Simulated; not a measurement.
# What other settings do to the phonons of TiTe2 monolayer (2H), part 2 of 2

Which inputs matter for the phonons of TiTe2 monolayer (2H), and which break the run?

DFT PBE, scalar-relativistic, plane waves, PAW.

So far, highest frequency on the path or at a solved wavevector (cm⁻¹): step 3 (phonons on a q mesh) 273.

## (5) Test: cold smearing 0.2 eV (continued)

Frequencies (cm⁻¹) solved at each irreducible wavevector; negative means imaginary. Frequencies by wavevector, by row:

| q in reciprocal lattice units | star | mode 1 | mode 2 | mode 3 | mode 4 | mode 5 | mode 6 | mode 7 | mode 8 | mode 9 |
| --- | --- | --- | --- | --- | --- | --- | --- | --- | --- | --- |
| 0 0 0 | 1 | 0 | 0 | 0 | 58.2 | 58.2 | 135.6 | 135.6 | 151.6 | 255.8 |
| 0 -0.5 0 | 3 | 56.9 | 72.4 | 74.6 | 108.5 | 114 | 126.7 | 158.4 | 197.9 | 267.3 |

Without the LO-TO term. Patterns of degenerate modes are one choice out of their space. Modes at Γ, with each element's share of the kinetic energy:

| mode | frequency (cm⁻¹) | symmetry | Ti % | Te % |
| --- | --- | --- | --- | --- |
| 1 | 0.0 | acoustic | 16 | 84 |
| 2 | 0.0 | acoustic | 16 | 84 |
| 3 | 0.0 | acoustic | 16 | 84 |
| 4 | 58.2 | E'' | 0 | 100 |
| 5 | 58.2 | E'' | 0 | 100 |
| 6 | 135.6 | E' | 84 | 16 |
| 7 | 135.6 | E' | 84 | 16 |
| 8 | 151.6 | A1' | 0 | 100 |
| 9 | 255.8 | A2'' | 84 | 16 |

With cold smearing 0.2 eV the modes at Γ move by up to 51.7 cm⁻¹.

## (6) Test: listed wavevectors

The change under test: listed wavevectors. Wavevectors can be solved one by one, with no interpolation.

Input file input.yaml:

```yaml
crystal:
  lattice:
    - [3.7476444032, 0.0, 0.0]
    - [-1.8738222016, 3.2455552575, 0.0]
    - [0.0, 0.0, 31.0]
  atoms:
    - { symbol: Ti, position: [0.3333333333, 0.6666666667, 0.3225806452] }
    - { symbol: Te, position: [0.6666666667, 0.3333333333, 0.3801991612] }
    - { symbol: Te, position: [0.6666666667, 0.3333333333, 0.2649621291] }
  periodic: [true, true, false]
kpoints:
  mp_grid: { grid: [12, 12, 1] }
hamiltonian:
  xc: pbe
scf:
  occupations: { method: gaussian, width: 0.01 }
output:
  eigenvalues: true
phonons:
  method: dfpt
  qpoints: [[0.5, 0, 0], [0.5, 0.5, 0], [0.25, 0, 0]]
```

Launch:

```sh
$ dft run input.yaml --threads 8 --pin off --max-ram 14336MiB --backend cpu --events-out ev --progress --plain --runs-dir out
```

Numbers of over 12 decimals in the logs are rounded to 6 here.

Output:

```text
[...]
Crystal: 3 atoms, lattice volume = 377.059 Å³
Basis set: ecut = 420 eV, 7399 PW (Γ), exchange–correlation on 54×54×432 points (8 copies of the dense FFT grid, shifted against one another)
Bands: 27, of which v1, the nominal top of the filled ones, is band 22 counted from 1 (21 counted from 0)
Symmetry: 12 space group operations
k-points: 19 of 144 (irreducible under 6 space group operations, time reversal used)
[...]
SCF iter   1: F=—  HF=-16461.360566 eV  |F-HF|=—  |Δ(HF+E_count)|=         —  Δρ=3.44e-3  dr2=1.04e-1  ethr=1.77e-3  ⟨swp⟩=14.7  Hψ=3445  notcnv=0
[...]
SCF iter  13: F=-16461.352754 eV  HF=-16461.352754 eV  |F-HF|=5.09e-11  |Δ(HF+E_count)|=  2.91e-11  Δρ=2.29e-8  dr2=4.27e-12  ethr=1.00e-12  ⟨swp⟩=5.6  Hψ=2256  notcnv=0
SCF 1 converged in 13 iterations: F = -16461.352754 eV  dr2 = 4.27e-12
[...]
SCF converged after 13 iterations
Free energy (F): -16461.352754 eV
[...]
Internal energy: -16461.352754 eV  (E = F + TS)
E sigma→0 (E₀):  -16461.352754 eV
Fermi energy:    -5.221561 eV
[...]
--- Band table (eV; the first three rows and the last of 19) ---
  k-point 0: bands = [... 18 lower, -6.0424, -6.0424, -5.3122, -5.3122, -4.4289, -2.5103, -2.5103, -2.3724, ... 1 higher]
  k-point 1: bands = [... 18 lower, -6.2933, -6.0120, -5.4239, -5.4124, -4.4606, -2.7884, -2.7093, -2.5164, ... 1 higher]
  k-point 2: bands = [... 18 lower, -6.5212, -5.9301, -5.7239, -5.6966, -4.5964, -3.1633, -3.0952, -2.8507, ... 1 higher]
  k-point 18: bands = [... 18 lower, -8.4447, -7.6618, -7.6452, -5.9875, -4.4787, -3.7787, -3.0216, -2.9918, ... 1 higher]
[...]
ASR residual: 7.901e-5 → 0.000e0 eV/Å²; symmetrization residual: 5.864e-5 eV/Å²
[...]
ASR residual per site (eV/Å²): 7.90e-5 4.84e-5 5.10e-5
  Γ frequencies (cm⁻¹): 0.00 0.00 0.00 57.10 57.10 147.26 187.22 187.22 255.78
[...]
--- Phonons (arbitrary-q DFPT): 3 explicit q-points ---
  q = [0.5, 0, 0] (6 solved perturbations in 351 linear systems a pass and spin channel, the states on 74 of 144 k-point pairs; hermiticity 1.77e-6, symmetrization 1.53e-10, taken by the last average 4.55e-7): 54.39 70.88 71.55 107.87 109.89 126.45 158.05 201.30 268.54
[...]
```

Run time: 5.1 min. Hardware: 8 threads of AMD EPYC 7R43, shared host; peak memory 3.7 GiB.

This step gave:

| Quantity | Value |
| --- | --- |
| gap on the k-mesh | 0.1818 eV |
| sum-rule residual before enforcement | 7.90e-5 eV/Å² |
| lowest optical zone-centre mode | 57.1 cm⁻¹ |

Frequencies (cm⁻¹) solved at each listed wavevector; negative means imaginary. Points related by symmetry give equal rows. Frequencies by wavevector, by row:

| q in reciprocal lattice units | mode 1 | mode 2 | mode 3 | mode 4 | mode 5 | mode 6 | mode 7 | mode 8 | mode 9 |
| --- | --- | --- | --- | --- | --- | --- | --- | --- | --- |
| 0.5 0 0 | 54.4 | 70.9 | 71.5 | 107.9 | 109.9 | 126.5 | 158.1 | 201.3 | 268.5 |
| 0.5 0.5 0 | 54.4 | 70.9 | 71.5 | 107.9 | 109.9 | 126.5 | 158.1 | 201.3 | 268.5 |
| 0.25 0 0 | 25.8 | 51 | 66.7 | 85.3 | 88.9 | 133.4 | 198.7 | 213.5 | 247.4 |

Without the LO-TO term. Patterns of degenerate modes are one choice out of their space. The modes at Γ (shares of kinetic energy by element, %):

| mode | frequency (cm⁻¹) | symmetry | Ti % | Te % |
| --- | --- | --- | --- | --- |
| 1 | 0.0 | acoustic | 16 | 84 |
| 2 | 0.0 | acoustic | 16 | 84 |
| 3 | 0.0 | acoustic | 16 | 84 |
| 4 | 57.1 | E'' | 0 | 100 |
| 5 | 57.1 | E'' | 0 | 100 |
| 6 | 147.3 | A1' | 0 | 100 |
| 7 | 187.2 | E' | 84 | 16 |
| 8 | 187.2 | E' | 84 | 16 |
| 9 | 255.8 | A2'' | 84 | 16 |

Solved one by one, the lowest modes are 54.4 cm⁻¹ at q = (0.5, 0, 0), 54.4 cm⁻¹ at q = (0.5, 0.5, 0) and 25.8 cm⁻¹ at q = (0.25, 0, 0).

## (7) Summary of results

```
highest optical mode at the zone centre (no LO-TO term), base                 : 256 cm⁻¹
lowest optical zone-centre mode, base                                         : 57.1 cm⁻¹
highest optical mode at the zone centre (no LO-TO term), cold smearing 0.2 eV : 256 cm⁻¹
lowest optical zone-centre mode, cold smearing 0.2 eV                         : 58.2 cm⁻¹
highest optical mode at the zone centre (no LO-TO term), listed wavevectors   : 256 cm⁻¹
lowest optical zone-centre mode, listed wavevectors                           : 57.1 cm⁻¹
```

In words: With Anderson mixing at beta 1.5 the run was refused at the start: mixing far too strong. With cold smearing 0.2 eV the modes at Γ move by up to 51.7 cm⁻¹. Solved one by one, the lowest modes are 54.4 cm⁻¹ at q = (0.5, 0, 0), 54.4 cm⁻¹ at q = (0.5, 0.5, 0) and 25.8 cm⁻¹ at q = (0.25, 0, 0). In a sheet or slab the interpolated bending branch near Γ is rough, since the rotational sum rule isn't imposed. Spin-orbit coupling is left out, which can matter for the heavy elements here. The starting cell was built on a prototype and not taken from a measurement. These are harmonic frequencies at zero temperature: anharmonic shifts, linewidths and thermal expansion are left out.

[Logs are printed without paths, hosts, clocks, repeated set-up lines and the standing remarks that a program may print on its own settings, such as how far it seeks lower states.]

[Hosts, paths, dates, database ids (printed as entryN), source tags and the programs' standing remarks are cut or masked in the printed files.]
